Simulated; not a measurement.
## Simulated STM of Pb(531)

Aim: Tersoff-Hamann images and vacuum spectra of Pb(531).

Calculated with an electronic-structure code; plane-wave DFT, PBE-D3(BJ), built-in PAW, in the first sound run; inputs show where later runs differ.

### 1. Starting point

The cell holds 11 atoms: 11 Pb. Its edges and angles: a = 6.062 Å, b = 6.062 Å, c = 25.367 Å, α = 90.0°, β = 90.0°, γ = 99.6°. Vacuum lies along c.

### 2. Relaxation

The structure is relaxed first, because levels and dipoles at a surface follow the positions of the outer atoms.

input.yaml

```yaml
crystal:
  lattice:
    - [6.06248711, 0.0, 0.0]
    - [-1.01041452, 5.97769291, 0.0]
    - [0.0, 0.0, 25.3670271218]
  atoms:
    - { symbol: Pb, position: [0.77142857, 0.62857143, 0.3350806525] }
    - { symbol: Pb, position: [0.02857143, 0.17142857, 0.368064522] }
    - { symbol: Pb, position: [0.28571429, 0.71428571, 0.4010483915] }
    - { symbol: Pb, position: [0.54285714, 0.25714286, 0.434032261] }
    - { symbol: Pb, position: [0.8, 0.8, 0.4670161305] }
    - { symbol: Pb, position: [0.05714286, 0.34285714, 0.5] }
    - { symbol: Pb, position: [0.31428571, 0.88571429, 0.5329838695] }
    - { symbol: Pb, position: [0.57142857, 0.42857143, 0.565967739] }
    - { symbol: Pb, position: [0.82857143, 0.97142857, 0.5989516085] }
    - { symbol: Pb, position: [0.08571429, 0.51428571, 0.631935478] }
    - { symbol: Pb, position: [0.34285714, 0.05714286, 0.6649193475] }
kpoints:
  mp_grid: { grid: [5, 5, 1] }
hamiltonian:
  xc: pbe
  dispersion: d3bj
scf:
  occupations: { method: fermi_dirac, width: 0.1 }
  convergence: { dr2_threshold: 1.0e-08 }
efield:
  axis: 3
  dipole_correction: true
  ramp_position: 0.97
  ramp_width: 0.06
relax:
  f_tol: 0.015
  max_steps: 90
  constraints: [{ sites: [0, 1, 2] }]
output:
  write_potential: true
  write_density: true
  volumetric_format: npy
```

The run is started by

```
$ dft run input.yaml --threads 4 --pin off --max-ram 6144MiB --backend cpu --events-out ev --progress --plain --runs-dir out
```

Numbers of over 12 decimals in the logs are rounded to 6 here.

What it wrote:

```text
Engine: dft, aarch64-unknown-linux-gnu
Pseudopotentials: kind: paw
Pseudopotential: Pb, paw, valence charge 14, recommended cutoff 420 eV (normal), Pb.paw
Functional definition: PBE
  parameter kappa = 0.804
  parameter beta = 0.066725
  exchange = pbe_x(kappa = kappa, mu = beta*pi^2/3)
  correlation = pbe_c(beta = beta)
Crystal: 11 atoms, lattice volume = 919.293 Å³
Basis set: ecut = 420 eV, 17915 PW (Γ), exchange–correlation on 90×90×360 points (8 copies of the dense FFT grid, shifted against one another)
Bands: 93, of which v1, the nominal top of the filled ones, is band 77 counted from 1 (76 counted from 0)
Symmetry: 1 space group operations
k-points: 13 of 25 (time reversal used)
Non-local potential: Pb, projectors of the file, l = 0: 2, l = 1: 2, l = 2: 2, l = 3: 2
PAW form: soft (Blöchl's): semilocal exchange-correlation on the pseudo side does not see the compensation charge
PAW one-centre angular grid: Pb, 590 points (default); XC on 64 Gauss nodes
Initial density: superposition of atomic densities (neutral atoms: chi_scale 0, normalization atom), corrected by the library's trained network
Initial wavefunctions: pseudopotential atomic-orbital guess
Functional: x = pbe(κ = 0.804, μ = 0.219515), c = pbe(β = 0.066725)
SCF iter   1: F=—  HF=-130972.211664 eV  |F-HF|=—  |Δ(HF+E_count)|=         —  Δρ=8.70e-4  dr2=3.05e-2  ethr=1.77e-3  p=-0.000 e·Å  D=-3.00e-10 V/Å  ΔV_dip=0.00 eV  dr2_dipole=7.36e-9  V_vac-E_F(+/−)=3.54/3.54 eV  ⟨swp⟩=8.8  Hψ=5047  notcnv=0
efield: sawtooth ramp at fractional position 0.9700 (set: `efield.ramp_position`, or a place that a band, a saddle search or an elastic batch's reference lends), width 0.0600; the density the first Hamiltonian is built on has a dipole p = -0.000 e·Å; the dipole correction subtracts the counter field D = -3.00e-10 V/Å, which shifts the + side's vacuum level by +0.00 eV against the − side's; the planar-averaged density in the ramp window peaks in size at 9.2e-6 e/Å³
preconditioner: auto → LDOS  [metal: Δε(μ)=0.026 eV  Ē_g=15.558 eV  σ=0.100 eV  W_gap=0.06  n_scr=112 (ndim 8)  ℏωp=15.2 eV  f_vac=0.567  D(μ)=6.14/eV (n_scr^D=20)  β→1.0]
SCF iter   2: F=—  HF=-130972.214817 eV  |F-HF|=—  |Δ(HF+E_count)|=   3.15e-3  Δρ=3.97e-4  dr2=3.23e-3  ethr=1.98e-5  p=-0.000 e·Å  D=-1.88e-6 V/Å  ΔV_dip=0.00 eV  dr2_dipole=1.72e-8  V_vac-E_F(+/−)=3.62/3.62 eV  ⟨swp⟩=2.3  Hψ=2579  notcnv=0  defer=2
SCF iter   3: F=—  HF=-130972.214829 eV  |F-HF|=—  |Δ(HF+E_count)|=   1.24e-5  Δρ=2.27e-4  dr2=7.47e-4  ethr=2.10e-6  p=0.000 e·Å  D=3.03e-7 V/Å  ΔV_dip=-0.00 eV  dr2_dipole=2.67e-11  V_vac-E_F(+/−)=3.63/3.63 eV  ⟨swp⟩=2.1  Hψ=2244  notcnv=0  defer=2
SCF iter   4: F=—  HF=-130972.214643 eV  |F-HF|=—  |Δ(HF+E_count)|=   1.86e-4  Δρ=3.79e-5  dr2=2.72e-5  ethr=4.85e-7  p=0.000 e·Å  D=4.28e-8 V/Å  ΔV_dip=-0.00 eV  dr2_dipole=2.44e-10  V_vac-E_F(+/−)=3.63/3.63 eV  ⟨swp⟩=2.0  Hψ=2212  notcnv=0  defer=2
SCF iter   5: F=—  HF=-130972.214654 eV  |F-HF|=—  |Δ(HF+E_count)|=   1.06e-5  Δρ=1.81e-5  dr2=6.32e-6  ethr=1.77e-8  p=-0.000 e·Å  D=-1.46e-9 V/Å  ΔV_dip=0.00 eV  dr2_dipole=2.84e-13  V_vac-E_F(+/−)=3.64/3.64 eV  ⟨swp⟩=2.2  Hψ=2243  notcnv=0  defer=2
SCF iter   6: F=—  HF=-130972.214488 eV  |F-HF|=—  |Δ(HF+E_count)|=   1.66e-4  Δρ=4.02e-6  dr2=3.59e-7  ethr=4.10e-9  p=-0.000 e·Å  D=-5.63e-8 V/Å  ΔV_dip=0.00 eV  dr2_dipole=9.77e-13  V_vac-E_F(+/−)=3.64/3.64 eV  ⟨swp⟩=2.0  Hψ=2211  notcnv=0  defer=2
SCF iter   7: F=—  HF=-130972.214488 eV  |F-HF|=—  |Δ(HF+E_count)|=   7.16e-8  Δρ=1.36e-6  dr2=2.80e-8  ethr=2.33e-10  p=-0.000 e·Å  D=-2.28e-8 V/Å  ΔV_dip=0.00 eV  dr2_dipole=9.81e-14  V_vac-E_F(+/−)=3.64/3.64 eV  ⟨swp⟩=2.0  Hψ=2234  notcnv=0  defer=2
SCF iter   8: F=-130972.214488 eV  HF=-130972.214488 eV  |F-HF|=5.02e-9  |Δ(HF+E_count)|=   1.41e-8  Δρ=4.35e-7  dr2=3.31e-9  ethr=6.49e-12  p=-0.000 e·Å  D=-1.41e-8 V/Å  ΔV_dip=0.00 eV  dr2_dipole=1.70e-15  V_vac-E_F(+/−)=3.64/3.64 eV  ⟨swp⟩=10.4  Hψ=8538  notcnv=0
SCF 1 converged in 8 iterations: F = -130972.214488 eV  dr2 = 3.31e-9
  greatest PAW one-centre occupation: 0.979 electrons in one spin orbital (limit 2), on the Pb atom at site 10 (counted from 0), in its partial waves of l = 2
relax step   1: F+E_penalty+E_count = -130972.21448759 eV  Δ(F+E_penalty+E_count) = +0.000e0 eV  max|allowed force component| = 5.142e-1 eV/Å  Δτ_max = 0.0000 Å  (8 SCF iters, accepted)
Initial density: handed on by an earlier stage of this run
Initial wavefunctions: those handed on with the density
iter 1 solved again at ethr=6.78e-6 eV; its pass at ethr=3.10e-3 eV (dr2=1.04e-2 eV) is discarded
SCF iter   1: F=—  HF=-130972.302418 eV  |F-HF|=—  |Δ(HF+E_count)|=         —  Δρ=1.04e-3  dr2=1.05e-2  ethr=6.78e-6  p=-0.000 e·Å  D=-1.04e-8 V/Å  ΔV_dip=0.00 eV  dr2_dipole=6.75e-8  V_vac-E_F(+/−)=3.66/3.66 eV  ⟨swp⟩=2.0  Hψ=5166  notcnv=0  defer=2
efield: sawtooth ramp at fractional position 0.9700 (set: `efield.ramp_position`, or a place that a band, a saddle search or an elastic batch's reference lends), width 0.0600; the density the first Hamiltonian is built on has a dipole p = -0.000 e·Å; the dipole correction subtracts the counter field D = -1.04e-8 V/Å, which shifts the + side's vacuum level by +0.00 eV against the − side's; the planar-averaged density in the ramp window peaks in size at 1.6e-7 e/Å³
preconditioner: auto → LDOS  [metal: Δε(μ)=0.008 eV  Ē_g=15.602 eV  σ=0.100 eV  W_gap=0.02  n_scr=112 (ndim 8)  ℏωp=15.2 eV  f_vac=0.573  D(μ)=5.91/eV (n_scr^D=12)  β→1.0]
SCF iter   2: F=—  HF=-130972.301583 eV  |F-HF|=—  |Δ(HF+E_count)|=   8.35e-4  Δρ=3.74e-4  dr2=4.08e-3  ethr=6.78e-6  p=-0.008 e·Å  D=-1.52e-3 V/Å  ΔV_dip=0.04 eV  dr2_dipole=1.15e-3  V_vac-E_F(+/−)=3.69/3.65 eV  ⟨swp⟩=2.5  Hψ=2128  notcnv=0  defer=2
SCF iter   3: F=—  HF=-130972.301261 eV  |F-HF|=—  |Δ(HF+E_count)|=   3.22e-4  Δρ=1.38e-4  dr2=2.66e-4  ethr=2.65e-6  p=-0.007 e·Å  D=-1.43e-3 V/Å  ΔV_dip=0.04 eV  dr2_dipole=3.79e-6  V_vac-E_F(+/−)=3.69/3.65 eV  ⟨swp⟩=2.0  Hψ=2205  notcnv=0  defer=2
SCF iter   4: F=—  HF=-130972.301224 eV  |F-HF|=—  |Δ(HF+E_count)|=   3.68e-5  Δρ=5.03e-5  dr2=4.62e-5  ethr=1.73e-7  p=-0.007 e·Å  D=-1.47e-3 V/Å  ΔV_dip=0.04 eV  dr2_dipole=5.42e-6  V_vac-E_F(+/−)=3.69/3.65 eV  ⟨swp⟩=2.0  Hψ=2215  notcnv=0  defer=2
SCF iter   5: F=—  HF=-130972.301211 eV  |F-HF|=—  |Δ(HF+E_count)|=   1.30e-5  Δρ=1.78e-5  dr2=4.74e-6  ethr=3.00e-8  p=-0.008 e·Å  D=-1.49e-3 V/Å  ΔV_dip=0.04 eV  dr2_dipole=9.72e-7  V_vac-E_F(+/−)=3.69/3.65 eV  ⟨swp⟩=2.8  Hψ=2573  notcnv=0  defer=2
[...]
SCF iter   3: F=—  HF=-130972.313477 eV  |F-HF|=—  |Δ(HF+E_count)|=   1.28e-5  Δρ=1.92e-4  dr2=5.60e-4  ethr=8.82e-7  p=-0.005 e·Å  D=-1.06e-3 V/Å  ΔV_dip=0.03 eV  dr2_dipole=4.01e-5  V_vac-E_F(+/−)=3.69/3.67 eV  ⟨swp⟩=2.0  Hψ=2219  notcnv=0  defer=8
SCF iter   4: F=—  HF=-130972.313316 eV  |F-HF|=—  |Δ(HF+E_count)|=   1.61e-4  Δρ=1.75e-5  dr2=4.15e-6  ethr=3.64e-7  p=-0.006 e·Å  D=-1.09e-3 V/Å  ΔV_dip=0.03 eV  dr2_dipole=2.41e-7  V_vac-E_F(+/−)=3.69/3.67 eV  ⟨swp⟩=2.0  Hψ=2214  notcnv=0  defer=8
SCF iter   5: F=—  HF=-130972.313171 eV  |F-HF|=—  |Δ(HF+E_count)|=   1.44e-4  Δρ=6.30e-6  dr2=5.37e-7  ethr=2.70e-9  p=-0.006 e·Å  D=-1.12e-3 V/Å  ΔV_dip=0.03 eV  dr2_dipole=2.09e-8  V_vac-E_F(+/−)=3.69/3.66 eV  ⟨swp⟩=3.2  Hψ=2384  notcnv=0  defer=8
SCF iter   6: F=—  HF=-130972.313172 eV  |F-HF|=—  |Δ(HF+E_count)|=   2.36e-7  Δρ=1.57e-6  dr2=4.24e-8  ethr=3.48e-10  p=-0.006 e·Å  D=-1.13e-3 V/Å  ΔV_dip=0.03 eV  dr2_dipole=8.86e-9  V_vac-E_F(+/−)=3.69/3.66 eV  ⟨swp⟩=2.0  Hψ=2216  notcnv=0  defer=8
SCF iter   7: F=-130972.313172 eV  HF=-130972.313172 eV  |F-HF|=7.13e-9  |Δ(HF+E_count)|=   3.37e-8  Δρ=5.40e-7  dr2=3.26e-9  ethr=6.49e-12  p=-0.006 e·Å  D=-1.14e-3 V/Å  ΔV_dip=0.03 eV  dr2_dipole=2.67e-11  V_vac-E_F(+/−)=3.69/3.66 eV  ⟨swp⟩=10.4  Hψ=8375  notcnv=0
SCF 3 converged in 7 iterations: F = -130972.313172 eV  dr2 = 3.26e-9
relax step   3: F+E_penalty+E_count = -130972.31317159 eV  Δ(F+E_penalty+E_count) = -1.212e-2 eV  max|allowed force component| = 5.804e-2 eV/Å  Δτ_max = 0.0906 Å  (7 SCF iters, accepted)
[...]
relax step   4: F+E_penalty+E_count = -130972.28663389 eV  Δ(F+E_penalty+E_count) = +2.654e-2 eV  max|allowed force component| = 1.520e-1 eV/Å  Δτ_max = 0.1408 Å  (7 SCF iters, rejected (line search))
[...]
relax step   5: F+E_penalty+E_count = -130972.31579811 eV  Δ(F+E_penalty+E_count) = -2.627e-3 eV  max|allowed force component| = 1.801e-2 eV/Å  Δτ_max = 0.0433 Å  (7 SCF iters, accepted)
SCF iter   1: F=—  HF=-130972.316130 eV  |F-HF|=—  |Δ(HF+E_count)|=         —  Δρ=6.83e-5  dr2=4.36e-5  ethr=5.27e-7  p=-0.005 e·Å  D=-9.00e-4 V/Å  ΔV_dip=0.02 eV  dr2_dipole=5.36e-9  V_vac-E_F(+/−)=3.69/3.67 eV  ⟨swp⟩=3.0  Hψ=2881  notcnv=0  defer=9
efield: sawtooth ramp at fractional position 0.9700 (set: `efield.ramp_position`, or a place that a band, a saddle search or an elastic batch's reference lends), width 0.0600; the density the first Hamiltonian is built on has a dipole p = -0.005 e·Å; the dipole correction subtracts the counter field D = -9.00e-4 V/Å, which shifts the + side's vacuum level by +0.02 eV against the − side's; the planar-averaged density in the ramp window peaks in size at 1.2e-7 e/Å³
preconditioner: auto → LDOS  [metal: Δε(μ)=0.026 eV  Ē_g=15.611 eV  σ=0.100 eV  W_gap=0.06  n_scr=112 (ndim 8)  ℏωp=15.2 eV  f_vac=0.574  D(μ)=5.72/eV (n_scr^D=12)  β→1.0]
SCF iter   2: F=—  HF=-130972.316130 eV  |F-HF|=—  |Δ(HF+E_count)|=   8.11e-7  Δρ=2.34e-5  dr2=9.19e-6  ethr=2.83e-8  p=-0.004 e·Å  D=-8.53e-4 V/Å  ΔV_dip=0.02 eV  dr2_dipole=1.21e-6  V_vac-E_F(+/−)=3.69/3.67 eV  ⟨swp⟩=2.0  Hψ=2407  notcnv=0  defer=9
SCF iter   3: F=—  HF=-130972.315965 eV  |F-HF|=—  |Δ(HF+E_count)|=   1.65e-4  Δρ=1.10e-5  dr2=1.56e-6  ethr=5.97e-9  p=-0.004 e·Å  D=-8.49e-4 V/Å  ΔV_dip=0.02 eV  dr2_dipole=1.61e-8  V_vac-E_F(+/−)=3.69/3.67 eV  ⟨swp⟩=2.0  Hψ=2219  notcnv=0  defer=9
SCF iter   4: F=—  HF=-130972.315965 eV  |F-HF|=—  |Δ(HF+E_count)|=   2.24e-7  Δρ=1.70e-6  dr2=3.58e-8  ethr=1.01e-9  p=-0.004 e·Å  D=-8.49e-4 V/Å  ΔV_dip=0.02 eV  dr2_dipole=1.66e-10  V_vac-E_F(+/−)=3.69/3.67 eV  ⟨swp⟩=2.0  Hψ=2215  notcnv=0  defer=9
SCF iter   5: F=-130972.315965 eV  HF=-130972.315965 eV  |F-HF|=1.02e-10  |Δ(HF+E_count)|=   4.04e-8  Δρ=7.11e-7  dr2=7.61e-9  ethr=6.49e-12  p=-0.004 e·Å  D=-8.48e-4 V/Å  ΔV_dip=0.02 eV  dr2_dipole=3.37e-11  V_vac-E_F(+/−)=3.69/3.67 eV  ⟨swp⟩=10.3  Hψ=8966  notcnv=0
SCF 6 converged in 5 iterations: F = -130972.315965 eV  dr2 = 7.61e-9
relax step   6: F+E_penalty+E_count = -130972.31596467 eV  Δ(F+E_penalty+E_count) = -1.666e-4 eV  max|allowed force component| = 4.693e-3 eV/Å  Δτ_max = 0.0143 Å  (5 SCF iters, accepted)
NSCF: frozen V_eff on 13 k-points
the band table was solved once a step of the walk had ended and its energy, with any forces and stress, was formed, with the checks that follow a solve (5902 applications of the Hamiltonian). They found nothing against the state; the energy, forces and stress were not computed again (output.eigenvalues in the input reference)
SCF converged after 5 iterations
Free energy (F): -130972.315965 eV
Harris-Foulkes:  -130972.315965 eV  (|F-HF|=1.02e-10)
Internal energy: -130972.126879 eV  (E = F + TS)
E sigma→0 (E₀):  -130972.221422 eV
Entropy (-TS):   -0.189086 eV (-17.190 meV/atom)
Fermi energy:    1.648113 eV
Dipole field:    D = -0.000851 V/Å  (p = -0.004324 e·Å, saw-weighted, corrected)
Work function:   Φ+ = 3.6891 eV   Φ− = 3.6675 eV
Levels:          The Fermi level and band energies are counted from a zero that moves with the ramp; work functions are not
--- Per-component energies (eV) ---
  E_band       = -1836.076771
  E_kinetic    = 3173.263265
  E_local      = -114821.005150  (includes V_loc(G=0)·N_el)
  E_nonlocal   = 3844.822657
  E_hartree    = 55550.792209
  E_xc         = -2424.066674
  E_vxc        = -1451.235810  (∫ρ·V_xc dr)
  E_paw        = -114461.911252  (= ΣΔE_a)
  E_vpaw       = -3683.500268  (= ΣTr[D̂ρ^β])
  E_aug_tail   = 0.000532  (compensation charges beyond the density's cutoff)
  E_efield     = 0.000002  (sawtooth field / dipole correction)
  E_vefield    = -0.010681  (∫n·V_field dr)
  E_ewald      = 38169.242293
  E_disp       = -3.264760  (pairwise vdW)
  E_smearing   = -0.189086  (= −TS)
  E_closure    = 0.000000  (closes the sum)
  Σ components = -130972.315965   (vs F -130972.315965, Δ=0.00e0)
--- Forces (eV/Å), atoms counted from 1 ---
  atom   1  Pb     0.11671176    -0.03854852     0.30253123
  atom   2  Pb    -0.10626709     0.01820233    -0.05141454
  atom   3  Pb    -0.01001921     0.02010430    -0.25196459
  atom   4  Pb     0.00007255    -0.00014820     0.00083944
  atom   5  Pb     0.00080596    -0.00142333    -0.00039221
  atom   6  Pb    -0.00064976     0.00054342    -0.00055174
  atom   7  Pb    -0.00052594     0.00010608     0.00008290
  atom   8  Pb    -0.00060450    -0.00118500     0.00276093
  atom   9  Pb     0.00198417     0.00068200     0.00068675
  atom  10  Pb     0.00128125    -0.00004377     0.00211806
  atom  11  Pb    -0.00278803     0.00170704    -0.00469287
  max |Σ_I F_I| component: 3.64e-6 eV/Å
--- Band table (eV; the first three rows and the last of 13) ---
  k-point 0: bands = [... 73 lower, 0.1897, 0.4030, 0.4846, 1.3987, 1.6432, 1.8922, 2.0348, 2.1892, ... 12 higher]
  k-point 1: bands = [... 73 lower, 0.2400, 0.7271, 0.8951, 1.0635, 1.7311, 1.8230, 2.0779, 2.1686, ... 12 higher]
  k-point 2: bands = [... 73 lower, 0.6447, 0.8104, 0.9414, 1.2994, 1.8684, 1.9696, 2.3539, 2.7600, ... 12 higher]
  k-point 12: bands = [... 73 lower, 0.8045, 0.8770, 1.3297, 1.6011, 1.9828, 2.4514, 2.5298, 2.8899, ... 12 higher]
--- Relaxed structure (6 steps of the walk, 5 accepted, 0 SCFs on fresh bases) ---
  F+E_penalty+E_count = -130972.31596467 eV   max|allowed force component| = 4.693e-3 eV/Å
  atoms:
    - { symbol: Pb, position: [0.771429, 0.62857143, 0.3350806525] }
    - { symbol: Pb, position: [0.028571, 0.17142857, 0.368064522] }
    - { symbol: Pb, position: [0.28571429, 0.714286, 0.4010483915] }
    - { symbol: Pb, position: [0.552690, 0.264954, 0.428473] }
    - { symbol: Pb, position: [0.803527, 0.808919, 0.463294] }
    - { symbol: Pb, position: [0.067690, 0.339601, 0.497411] }
    - { symbol: Pb, position: [0.327038, 0.879905, 0.529865] }
    - { symbol: Pb, position: [0.588700, 0.425068, 0.562571] }
    - { symbol: Pb, position: [0.837196, 0.968447, 0.597137] }
    - { symbol: Pb, position: [0.110840, 0.519766, 0.625240] }
    - { symbol: Pb, position: [0.349991, 0.073381, 0.656469] }
```

Run time: 2.7 min. Hardware: 4 threads of Arm Neoverse V2, shared host; peak memory 2.2 GiB.

Relaxation path:

| step | energy less that of the first step (eV) | largest force component (eV/Å) |
| --- | --- | --- |
| 1 | 0.0000 | 0.5142 |
| 2 | -0.0866 | 0.0928 |
| 3 | -0.0987 | 0.0580 |
| 4 | -0.0721 | 0.1520 |
| 5 | -0.1013 | 0.0180 |
| 6 | -0.1015 | 0.0047 |

Relaxation step 4 was tried and not accepted.

The atoms that moved most (Å):

| atom | dx | dy | dz | length |
| --- | --- | --- | --- | --- |
| Pb11 | 0.027 | 0.097 | -0.214 | 0.237 |
| Pb10 | 0.147 | 0.033 | -0.170 | 0.227 |
| Pb4 | 0.052 | 0.047 | -0.141 | 0.157 |
| Pb8 | 0.108 | -0.021 | -0.086 | 0.140 |
| Pb7 | 0.083 | -0.035 | -0.079 | 0.120 |
| Pb5 | 0.012 | 0.053 | -0.094 | 0.109 |
| Pb6 | 0.067 | -0.019 | -0.066 | 0.096 |
| Pb9 | 0.055 | -0.018 | -0.046 | 0.074 |

The relaxed structure:

```cif
data_structure
_symmetry_space_group_name_H-M 'P 1'
_symmetry_Int_Tables_number 1
_cell_length_a 6.0625
_cell_length_b 6.0625
_cell_length_c 25.3670
_cell_angle_alpha 90.000
_cell_angle_beta 90.000
_cell_angle_gamma 99.594
_cell_volume 919.29
loop_
_atom_site_label
_atom_site_type_symbol
_atom_site_fract_x
_atom_site_fract_y
_atom_site_fract_z
_atom_site_occupancy
Pb1 Pb 0.77143 0.62857 0.33508 1
Pb2 Pb 0.02857 0.17143 0.36806 1
Pb3 Pb 0.28571 0.71429 0.40105 1
Pb4 Pb 0.55269 0.26495 0.42847 1
Pb5 Pb 0.80353 0.80892 0.46329 1
Pb6 Pb 0.06769 0.33960 0.49741 1
Pb7 Pb 0.32704 0.87991 0.52987 1
Pb8 Pb 0.58870 0.42507 0.56257 1
Pb9 Pb 0.83720 0.96845 0.59714 1
Pb10 Pb 0.11084 0.51977 0.62524 1
Pb11 Pb 0.34999 0.07338 0.65647 1
```

This step gave:

```
energy at zero smearing        : -130972.2214 eV
work function, upper face      : 3.689 eV
work function, lower face      : 3.668 eV
dipole along the normal        : -0.004324 e·Å
step between the vacuum levels : 0.02159 eV
```

The relaxation took 6 steps and lowered the energy by 0.10 eV; the largest force on the free atoms ends at 0.0047 eV/Å.

The work function of the upper face is 3.69 eV.

[end of part 1 of 3]

[Logs are printed without paths, hosts, clocks, repeated set-up lines and the standing remarks that a program may print on its own settings, such as how far it seeks lower states.]

[Hosts, paths, dates, database ids (printed as entryN), source tags and the programs' standing remarks are cut or masked in the printed files.]
